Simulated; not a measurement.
# The Cl-SiSi-Cl chair bilayer (AA) between two gates

How do the bands of the Cl-SiSi-Cl chair bilayer (AA) follow a displacement field between two gates?

Program: an electronic-structure code. Level of theory: plane-wave DFT, r2SCAN-D4, built-in PAW, in the first sound run; inputs show where later runs differ. Results are calculated unless marked as measured.

## (1) The starting structure

The cell holds 8 atoms: 4 Cl and 4 Si. Its edges and angles: a = 3.663 Å, b = 3.663 Å, c = 57.200 Å, α = 90.0°, β = 90.0°, γ = 120.0°. Regions: layer 1: Cl-SiSi-Cl chair, 4 atoms (2 Cl and 2 Si); layer 2: Cl-SiSi-Cl chair, 4 atoms (2 Cl and 2 Si). Vacuum lies along c.

## (2) Relaxation

The starting cell is a guess, so the in-plane lattice and the atoms are relaxed first, with the slab cut off from its images along the normal.

The input, input.yaml:

```yaml
crystal:
  lattice:
    - [3.663, 0.0, 0.0]
    - [-1.8315, 3.1722510541, 0.0]
    - [0.0, 0.0, 57.2000000015]
  atoms:
    - { symbol: Cl, position: [0.6666666667, 0.3333333333, 0.3854895105] }
    - { symbol: Si, position: [0.6666666667, 0.3333333333, 0.4227272727] }
    - { symbol: Si, position: [0.3333333333, 0.6666666667, 0.4356643357] }
    - { symbol: Cl, position: [0.3333333333, 0.6666666667, 0.4729020979] }
    - { symbol: Cl, position: [0.6666666667, 0.3333333333, 0.5270979021] }
    - { symbol: Si, position: [0.6666666667, 0.3333333333, 0.5643356643] }
    - { symbol: Si, position: [0.3333333333, 0.6666666667, 0.5772727273] }
    - { symbol: Cl, position: [0.3333333333, 0.6666666667, 0.6145104895] }
  periodic: [true, true, false]
kpoints:
  mp_grid: { grid: [12, 12, 1] }
hamiltonian:
  xc: r2scan
  dispersion: d4
scf:
  occupations: { method: fermi_dirac, width: 0.05 }
  convergence: { dr2_threshold: 1.0e-09 }
relax:
  f_tol: 0.004
  max_steps: 90
  cell: {}
output:
  write_potential: true
  write_density: true
  volumetric_format: npy
```

Command:

```sh
dft run input.yaml --threads 8 --pin off --max-ram 12288MiB --backend cpu --events-out ev --progress --plain --runs-dir out
```

Numbers of over 12 decimals in the logs are rounded to 6 here.

The log of the run:

```text
Warning: relax.cell: scf.convergence.dr2_threshold = 1e-9 eV is looser than the 1.49922227856e-10 eV advised for a relaxation that steers and ends on the stress (1e-10 eV for each atom of the cell: 8, times the square of relax.cell.stress_2d_tol = 0.05 N/m over 23.1 Å (the atoms' height at the walk's start and 5 Å past either face), 2.165e-2 GPa, over a crystal's default 0.05). What an SCF threshold leaves in a stress goes as its square root, and in the free energy as the threshold itself, and one threshold admits the most on a small cell: [figures from the program's tests cut] Set scf.convergence.dr2_threshold to 1.49922227856e-10 eV or tighter. [rest of the remark cut]
Engine: dft, aarch64-unknown-linux-gnu
Pseudopotentials: kind: paw
Pseudopotential: Cl, paw, valence charge 7, recommended cutoff 500 eV (meta_gga), Cl.paw
Pseudopotential: Si, paw, valence charge 4, recommended cutoff 500 eV (meta_gga), Si.paw
Functional definition: r2SCAN
  parameter k0 = 0.174
  parameter k1 = 0.065
  parameter a1 = 4.9479
  exchange = r2scan_x(k0 = k0, k1 = k1, a1 = a1)
  correlation = r2scan_c
Crystal: 8 atoms, lattice volume = 664.661 Å³
Basis set: ecut = 500 eV, 17009 PW (Γ), exchange–correlation on 108×108×1728 points (64 copies of the dense FFT grid, shifted against one another)
Bands: 30, of which v1, the nominal top of the filled ones, is band 22 counted from 1 (21 counted from 0)
Symmetry: 12 space group operations
Space group: P-3m1 (ITA 164), of the structure as read, at distance tolerance 8.7e-5 Å
k-points: 19 of 144
Non-local potential: Cl, projectors of the file, l = 0: 2, l = 1: 2, l = 2: 2
Non-local potential: Si, projectors of the file, l = 0: 2, l = 1: 2, l = 2: 2
PAW form: soft (Blöchl's): semilocal exchange-correlation on the pseudo side does not see the compensation charge
PAW frozen core: Cl, regenerated for the run's functional (the file was generated under x = pbe(κ = 0.804, μ = 0.219515), c = pbe(β = 0.066725))
PAW frozen core: Si, regenerated for the run's functional (the file was generated under x = pbe(κ = 0.804, μ = 0.219515), c = pbe(β = 0.066725))
PAW one-centre angular grid: Cl, 302 points (default); XC on 160 Gauss nodes
PAW one-centre angular grid: Si, 302 points (default); XC on 160 Gauss nodes
Initial density: superposition of atomic densities (neutral atoms: chi_scale 0, normalization atom), corrected by the library's trained network
Initial wavefunctions: pseudopotential atomic-orbital guess
Functional: x = r2scan, c = r2scan; τ floored in thin density (d = 2e-4 eV/Å³)
SCF iter   1: F=—  HF=-6896.381808 eV  |F-HF|=—  |Δ(HF+E_count)|=         —  Δρ=2.82e-3  dr2=3.86e-2  dr2_τ=8.38e-2  ethr=1.77e-3  ⟨swp⟩=15.7  Hψ=5097  notcnv=0  defer=6
preconditioner: auto → Resta (q_TF=auto, 1.735 Å⁻¹)  ε∞=1.8  [insulator: Δε(μ)=1.039 eV  Ē_g=10.783 eV  σ=0.050 eV  W_gap=1.00  n_scr=30 (ndim 8)  ℏωp=9.6 eV  f_vac=0.708  D(μ)=0.00/eV (n_scr^D=0)  ε∞_Penn≈1.8  vacuum switching on, ρ_ref=8.4e-3 e/Å³]
SCF iter   2: F=—  HF=-6896.469142 eV  |F-HF|=—  |Δ(HF+E_count)|=   8.73e-2  Δρ=1.62e-3  dr2=1.20e-2  dr2_τ=2.08e-4  ethr=8.78e-5  ⟨swp⟩=4.5  Hψ=1629  notcnv=0  defer=46
SCF iter   3: F=—  HF=-6896.472093 eV  |F-HF|=—  |Δ(HF+E_count)|=   2.95e-3  Δρ=6.25e-4  dr2=1.59e-2  dr2_τ=2.72e-4  ethr=2.73e-5  ⟨swp⟩=3.7  Hψ=1131  notcnv=0  defer=46
SCF iter   4: F=—  HF=-6896.469920 eV  |F-HF|=—  |Δ(HF+E_count)|=   2.17e-3  Δρ=1.39e-4  dr2=5.31e-4  dr2_τ=3.10e-5  ethr=2.73e-5  ⟨swp⟩=2.8  Hψ=754  notcnv=0  defer=46
SCF iter   5: F=—  HF=-6896.469853 eV  |F-HF|=—  |Δ(HF+E_count)|=   6.70e-5  Δρ=4.02e-5  dr2=1.16e-5  dr2_τ=2.09e-7  ethr=1.21e-6  ⟨swp⟩=2.9  Hψ=987  notcnv=0  defer=46
SCF iter   6: F=—  HF=-6896.469869 eV  |F-HF|=—  |Δ(HF+E_count)|=   1.56e-5  Δρ=1.20e-5  dr2=1.93e-6  dr2_τ=9.60e-8  ethr=2.63e-8  ⟨swp⟩=3.3  Hψ=1226  notcnv=0  defer=46
SCF iter   7: F=—  HF=-6896.470020 eV  |F-HF|=—  |Δ(HF+E_count)|=   1.52e-4  Δρ=4.30e-6  dr2=1.47e-7  dr2_τ=5.51e-9  ethr=4.39e-9  ⟨swp⟩=2.4  Hψ=993  notcnv=0  defer=46
SCF iter   8: F=—  HF=-6896.470021 eV  |F-HF|=—  |Δ(HF+E_count)|=   1.74e-7  Δρ=1.10e-6  dr2=1.69e-8  dr2_τ=1.12e-9  ethr=3.34e-10  ⟨swp⟩=2.9  Hψ=1137  notcnv=0  defer=46
SCF iter   9: F=—  HF=-6896.470021 eV  |F-HF|=—  |Δ(HF+E_count)|=   5.54e-9  Δρ=4.60e-7  dr2=4.41e-9  dr2_τ=2.42e-10  ethr=3.83e-11  ⟨swp⟩=3.2  Hψ=1158  notcnv=0  defer=46
SCF iter  10: F=-6896.470021 eV  HF=-6896.470021 eV  |F-HF|=4.66e-10  |Δ(HF+E_count)|=  6.45e-10  Δρ=1.19e-7  dr2=9.46e-11  dr2_τ=8.61e-12  ethr=2.27e-12  ⟨swp⟩=9.2  Hψ=4761  notcnv=0
SCF 1 converged in 10 iterations: F = -6896.470021 eV  dr2 = 9.46e-11
  greatest PAW one-centre occupation: 0.933 electrons in one spin orbital (limit 2), on the Cl atom at site 4 (counted from 0), in its partial waves of l = 0
relax step   1: F+E_penalty+E_count = -6896.47002062 eV  Δ(F+E_penalty+E_count) = +0.000e0 eV  max|allowed force component| = 1.773e0 eV/Å  Δτ_max = 0.0000 Å  P = +14.515 N/m  Ω = 664.661 Å³  fix = [c, alpha, beta]  reactions: c +0.000 N/m  (10 SCF iters, accepted)
Crystal: 8 atoms, lattice volume = 728.622 Å³
Basis set: ecut = 500 eV, 18227 PW (Γ), exchange–correlation on 108×108×1728 points (64 copies of the dense FFT grid, shifted against one another)
Initial density: handed on by an earlier stage of this run
Initial wavefunctions: those handed on with the density
iter 1 solved again at ethr=7.52e-4 eV; its pass at ethr=3.10e-3 eV (dr2=3.31e-1 eV) is discarded
SCF iter   1: F=—  HF=-6896.419063 eV  |F-HF|=—  |Δ(HF+E_count)|=         —  Δρ=7.24e-3  dr2=3.39e-1  dr2_τ=9.18e-1  ethr=7.52e-4  ⟨swp⟩=2.2  Hψ=5018  notcnv=0
preconditioner: auto → Resta (q_TF=auto, 1.709 Å⁻¹)  ε∞=1.7  [insulator: Δε(μ)=1.415 eV  Ē_g=10.931 eV  σ=0.050 eV  W_gap=1.00  n_scr=30 (ndim 8)  ℏωp=9.1 eV  f_vac=0.720  D(μ)=0.00/eV (n_scr^D=0)  ε∞_Penn≈1.7  vacuum switching on, ρ_ref=8.7e-3 e/Å³]
SCF iter   2: F=—  HF=-6897.126160 eV  |F-HF|=—  |Δ(HF+E_count)|=   7.07e-1  Δρ=3.16e-3  dr2=1.09e-1  dr2_τ=2.84e-3  ethr=7.52e-4  ⟨swp⟩=4.2  Hψ=1360  notcnv=0
SCF iter   3: F=—  HF=-6897.123968 eV  |F-HF|=—  |Δ(HF+E_count)|=   2.19e-3  Δρ=2.34e-3  dr2=5.67e-2  dr2_τ=1.21e-3  ethr=2.47e-4  ⟨swp⟩=5.5  Hψ=1285  notcnv=0  defer=8
SCF iter   4: F=—  HF=-6897.121194 eV  |F-HF|=—  |Δ(HF+E_count)|=   2.77e-3  Δρ=4.51e-4  dr2=1.47e-3  dr2_τ=3.78e-4  ethr=1.29e-4  ⟨swp⟩=4.4  Hψ=1283  notcnv=0  defer=24
SCF iter   5: F=—  HF=-6897.121518 eV  |F-HF|=—  |Δ(HF+E_count)|=   3.24e-4  Δρ=1.81e-4  dr2=2.52e-4  dr2_τ=1.01e-5  ethr=3.34e-6  ⟨swp⟩=3.3  Hψ=1235  notcnv=0  defer=24
[...]
SCF iter  10: F=-6897.203215 eV  HF=-6897.203215 eV  |F-HF|=1.39e-10  |Δ(HF+E_count)|=  2.01e-10  Δρ=8.97e-8  dr2=4.66e-11  dr2_τ=3.50e-12  ethr=2.27e-12  ⟨swp⟩=10.5  Hψ=4302  notcnv=0
SCF 3 converged in 10 iterations: F = -6897.203215 eV  dr2 = 4.66e-11
relax step   3: F+E_penalty+E_count = -6897.20321531 eV  Δ(F+E_penalty+E_count) = -8.148e-2 eV  max|allowed force component| = 2.140e-1 eV/Å  Δτ_max = 0.1634 Å  P = +0.129 N/m  Ω = 744.663 Å³  energy of the carried Pulay correction = -1.353e-3 eV  fix = [c, alpha, beta]  reactions: c +0.000 N/m  (10 SCF iters, accepted)
[...]
relax step   4: F+E_penalty+E_count = -6897.21493070 eV  Δ(F+E_penalty+E_count) = -1.172e-2 eV  max|allowed force component| = 3.389e-2 eV/Å  Δτ_max = 0.0983 Å  P = +0.016 N/m  Ω = 748.449 Å³  energy of the carried Pulay correction = -1.412e-3 eV  fix = [c, alpha, beta]  reactions: c +0.000 N/m  (10 SCF iters, accepted)
[...]
relax step   5: F+E_penalty+E_count = -6897.21556672 eV  Δ(F+E_penalty+E_count) = -6.360e-4 eV  max|allowed force component| = 1.233e-2 eV/Å  Δτ_max = 0.0317 Å  P = +0.036 N/m  Ω = 748.603 Å³  energy of the carried Pulay correction = -1.414e-3 eV  fix = [c, alpha, beta]  reactions: c +0.000 N/m  (9 SCF iters, accepted)
[...]
relax step   6: F+E_penalty+E_count = -6897.21558871 eV  Δ(F+E_penalty+E_count) = -2.199e-5 eV  max|allowed force component| = 3.064e-3 eV/Å  Δτ_max = 0.0041 Å  P = +0.013 N/m  Ω = 748.745 Å³  energy of the carried Pulay correction = -1.416e-3 eV  fix = [c, alpha, beta]  reactions: c +0.000 N/m  (8 SCF iters, accepted)
Basis set: ecut = 500 eV, 18947 PW (Γ), exchange–correlation on 120×120×1728 points (64 copies of the dense FFT grid, shifted against one another)
Initial wavefunctions: pseudopotential atomic-orbital guess (no wavefunctions were taken with the density)
iter 1 solved again at ethr=9.75e-7 eV; its pass at ethr=3.10e-3 eV (dr2=4.29e-4 eV) is discarded
SCF iter   1: F=—  HF=-6897.216469 eV  |F-HF|=—  |Δ(HF+E_count)|=         —  Δρ=5.98e-5  dr2=2.17e-6  dr2_τ=8.74e-6  ethr=9.75e-7  ⟨swp⟩=4.3  Hψ=6869  notcnv=0
SCF iter   2: F=—  HF=-6897.216879 eV  |F-HF|=—  |Δ(HF+E_count)|=   4.10e-4  Δρ=3.07e-5  dr2=5.74e-7  dr2_τ=1.67e-6  ethr=4.93e-9  ⟨swp⟩=3.7  Hψ=1529  notcnv=0
SCF iter   3: F=—  HF=-6897.216988 eV  |F-HF|=—  |Δ(HF+E_count)|=   1.09e-4  Δρ=3.04e-6  dr2=6.65e-8  dr2_τ=1.05e-8  ethr=1.30e-9  ⟨swp⟩=2.2  Hψ=1013  notcnv=0
SCF iter   4: F=—  HF=-6897.216988 eV  |F-HF|=—  |Δ(HF+E_count)|=   2.04e-7  Δρ=7.96e-7  dr2=7.45e-9  dr2_τ=5.54e-10  ethr=1.51e-10  ⟨swp⟩=3.2  Hψ=1285  notcnv=0
SCF iter   5: F=—  HF=-6897.216988 eV  |F-HF|=—  |Δ(HF+E_count)|=   2.12e-9  Δρ=4.17e-7  dr2=1.58e-9  dr2_τ=2.00e-10  ethr=1.69e-11  ⟨swp⟩=2.2  Hψ=865  notcnv=0
SCF iter   6: F=-6897.216988 eV  HF=-6897.216988 eV  |F-HF|=9.00e-9  |Δ(HF+E_count)|=   1.94e-8  Δρ=1.79e-7  dr2=1.50e-10  dr2_τ=4.91e-11  ethr=2.27e-12  ⟨swp⟩=14.6  Hψ=4582  notcnv=0
SCF 7 converged in 6 iterations: F = -6897.216988 eV  dr2 = 1.50e-10
relax step   7: F+E_penalty+E_count = -6897.21698803 eV  Δ(F+E_penalty+E_count) = -1.399e-3 eV  max|allowed force component| = 2.986e-3 eV/Å  Δτ_max = 0.0000 Å  P = +0.015 N/m  Ω = 748.745 Å³  fix = [c, alpha, beta]  reactions: c +0.000 N/m  stress off target by 1.45e-2 N/m on what of the cell is left free  SCF on the basis re-selected at this cell (its energy is not comparable with the rows above)  (6 SCF iters)
basis re-selected at this cell: Δ(F+E_penalty+E_count) = -1.399e-3 eV, ΔP = +0.001 N/m vs the last step (what re-selecting the basis moved, of the pressure what is left beyond the Pulay correction that the steps carried, after the strain that the cell walked since its last selection, with what the two solves' SCF thresholds leave and, on support functions, any second-order correction that the steps lacked; it is no measure of the basis error at this ecutwfc). The dense FFT grid was sized anew with the basis: this SCF ran on 30×30×432 points, the steps before it on 27×27×432, so part of this shift can come from that change (see relax.cell in the input reference). [rest of the remark cut]
WARN: The output density's exchange-correlation potential varies sharply where the density is thin. Do not read a vacuum level from v_tot or v_xc, or from such a field of the output density. On a cell that repeats whose density bears no net charge and no dipole along the vacuum's axis use v_es (v_loc + v_h of the components); under efield.dipole_correction with no amplitude use v_es + v_field, which holds any externa [...]
SCF converged after 6 iterations
Free energy (F): -6897.216988 eV
Harris-Foulkes:  -6897.216988 eV  (|F-HF|=9.00e-9)
Internal energy: -6897.216988 eV  (E = F + TS)
E sigma→0 (E₀):  -6897.216988 eV
Entropy (-TS):   -0.000000 eV (-0.000 meV/atom)
Fermi energy:    -5.187089 eV
--- Per-component energies (eV) ---
  E_band       = -548.976216
  E_kinetic    = 805.943025
  E_local      = -125169.557295  (includes V_loc(G=0)·N_el)
  E_nonlocal   = 212.100769
  E_hartree    = 62146.669377
  E_xc         = -621.314201
  E_vxc        = -737.695394  (∫ρ·V_xc dr)
  E_paw        = -4743.465805  (= ΣΔE_a)
  E_vpaw       = 9.515249  (= ΣTr[D̂ρ^β])
  E_aug_tail   = 0.000169  (compensation charges beyond the density's cutoff)
  E_vtau       = 37.376661  (kinetic-family band-sum trace: ∫τ·v_τ [+ j·A + Jᵃ·Aᵃ] dr)
  E_ewald      = 60473.860142
  E_disp       = -0.601811  (pairwise vdW)
  E_core_change = -0.851359  (= ΣΔE_core)
  E_smearing   = -0.000000  (= −TS)
  E_closure    = -0.000000  (closes the sum)
  Σ components = -6897.216988   (vs F -6897.216988, Δ=0.00e0)
--- Forces (eV/Å), atoms counted from 1 ---
  atom   1  Cl    -0.00000000    -0.00000000    -0.00208966
  atom   2  Si     0.00000000     0.00000000     0.00298556
  atom   3  Si    -0.00000000    -0.00000000    -0.00246666
  atom   4  Cl     0.00000000     0.00000000     0.00107713
  atom   5  Cl    -0.00000000    -0.00000000    -0.00107713
  atom   6  Si     0.00000000     0.00000000     0.00246666
  atom   7  Si     0.00000000    -0.00000000    -0.00298556
  atom   8  Cl     0.00000000     0.00000000     0.00208966
  max |Σ_I F_I| component: 2.31e-18 eV/Å
--- 2D stress c σ (N/m, compression-positive) ---
        0.014542       0.000000       0.000000
        0.000000       0.014542       0.000000
        0.000000       0.000000       0.000000
  P = ½ c Tr σ = 0.0145 N/m
--- Band table (eV; the first three rows and the last of 19) ---
  k-point 0: bands = [... 18 lower, -5.9681, -5.9681, -5.9441, -5.9441, -4.4968, -4.3726, -2.1856, -2.1856, ... 4 higher]
  k-point 1: bands = [... 18 lower, -6.4567, -6.4381, -6.0865, -6.0582, -4.2149, -4.0550, -2.3211, -2.2525, ... 4 higher]
  k-point 2: bands = [... 18 lower, -7.2889, -7.2627, -6.3498, -6.3103, -3.8568, -3.7167, -2.6110, -2.4794, ... 4 higher]
  k-point 18: bands = [... 18 lower, -8.8159, -8.8159, -8.2041, -8.0458, -1.6601, -1.6601, -1.4362, -1.4362, ... 4 higher]
  the weakly bound empty levels are not read free of the cell's end (no_gap_told)
--- Relaxed structure (6 steps of the walk, 6 accepted, 1 SCFs on fresh bases) ---
  F+E_penalty+E_count = -6897.21698803 eV   max|allowed force component| = 2.986e-3 eV/Å   (the final SCF, on the basis selected at the relaxed cell)
  cell:  # Å, volume = 748.7449 Å³
    - [3.887797, 0.0, 0]
    - [-1.943899, 3.366931, 0]
    - [0, 0, 57.2000000015]
  atoms:
    - { symbol: Cl, position: [0.666667, 0.333333, 0.389744] }
    - { symbol: Si, position: [0.666667, 0.333333, 0.425823] }
    - { symbol: Si, position: [0.333333, 0.666667, 0.438632] }
    - { symbol: Cl, position: [0.333333, 0.666667, 0.474719] }
    - { symbol: Cl, position: [0.666667, 0.333333, 0.525281] }
    - { symbol: Si, position: [0.666667, 0.333333, 0.561368] }
    - { symbol: Si, position: [0.333333, 0.666667, 0.574177] }
    - { symbol: Cl, position: [0.333333, 0.666667, 0.610256] }
```

Run time: 57 s. Hardware: 8 threads of Arm Neoverse V2, shared host; peak memory 3.4 GiB; 7.2 min of CPU time.

Relaxation path:

```csv
step,energy less that of the first step (eV),largest force component (eV/Å),volume (Å³)
1,0.0000,1.7735,664.66
2,-0.6517,0.7892,728.62
3,-0.7332,0.2140,744.66
4,-0.7449,0.0339,748.45
5,-0.7455,0.0123,748.60
6,-0.7456,0.0031,748.74
7*,-0.7470,0.0030,748.74
```

Relaxation steps marked * repeat the geometry before them on a plane-wave basis chosen anew for their cell, so energy and pressure can jump there.

Forces are held to the 12 operations that the run works with; a distortion that breaks them can't arise in this run.

```
cell as run  before  after  change
      a (Å)   3.663  3.888  +6.1 %
      b (Å)   3.663  3.888  +6.1 %
```

The atoms that moved most (Å, along periodic axes as changes of fractional coordinates times the final cell, across vacuum about the mean position):

```csv
atom,dx,dy,dz,length
Cl8,0.000,0.000,-0.243,0.243
Cl1,0.000,0.000,0.243,0.243
Si2,0.000,0.000,0.177,0.177
Si7,0.000,0.000,-0.177,0.177
Si3,0.000,0.000,0.170,0.170
Si6,0.000,0.000,-0.170,0.170
Cl5,0.000,0.000,-0.104,0.104
Cl4,0.000,0.000,0.104,0.104
```

The lattice constant a goes from 3.663 to 3.888 Å.

[end of part 1 of 4]

[Logs are printed without paths, hosts, clocks, repeated set-up lines and the standing remarks that a program may print on its own settings, such as how far it seeks lower states.]

[Hosts, paths, dates, database ids (printed as entryN), source tags and the programs' standing remarks are cut or masked in the printed files.]

[Maps of the electrostatic potential energy from the program leave out the sawtooth potential of an applied field or a dipole correction, so their vacuum need not be flat; planar profiles and work functions include it.]
